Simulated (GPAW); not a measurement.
Records of electronic-structure calculations.

Ballistic transport through BN in line between two Fe chains, from relaxation to T(E). The cell holds 14 atoms: 12 Fe, 1 B and 1 N. Cell: a = 9.000 Å, b = 9.000 Å, c = 29.707 Å, α = 90.0°, β = 90.0°, γ = 90.0°. Regions: left lead, 6 atoms (6 Fe); channel, 2 atoms (1 B and 1 N); right lead, 6 atoms (6 Fe). Vacuum lies along a and b. The structure is stacked along c, and the current runs across the ab planes. The calculation used GPAW LCAO, PAW setups; Landauer transmission from Green's functions with principal layers (ASE), zero bias (and 2 further levels or steps) in GPAW 26.7.0, with DZP basis, PBE, grid spacing 0.18 Å, smearing width 0.1 eV, energies (-2, 2, 0.025) eV, broadening 0.0001 eV, 1×1×3 SCF mesh, 17 k-points along the leads, period 6.78 Å, temperature 300 K, bias (0.1, 0.2, 0.5, 1, 1.5, 2) V, collinear spin, starting moments on Fe, summing to 36 μB in one of its runs. The conductance is 0.497 G₀. The transmission at the Fermi level, mean of the spins is 0.495. It took 7 runs, 57 min in all on 1 thread of Arm Neoverse V2, shared host (the runs of this entry). In the dzp basis the junction conducts 0.497 G₀ at 300 K, with T = 0.495 as the mean of the two spins at the Fermi level; no smaller basis tried comes within 10 % of that conductance. Relaxation moved atoms by up to 0.11 Å and took the conductance from 0.679 to 0.497 G₀, as a ratio a larger change than the step from dzp to the minimal basis. The leads kept an estimated spacing and the cell its length, so the junction may be under some tension or compression. The geometry comes from the orbital basis, which tends to overbind, and kept the symmetry of the start, so a structure of lower symmetry may lie lower. The currents use the zero-bias T(E) throughout, which holds only while the bias is small against the distance to the nearest feature. One magnetic start was tried; another order may lie lower.

[Hosts, paths, dates, database ids (printed as entryN), source tags and the programs' standing remarks are cut or masked in the printed files.]
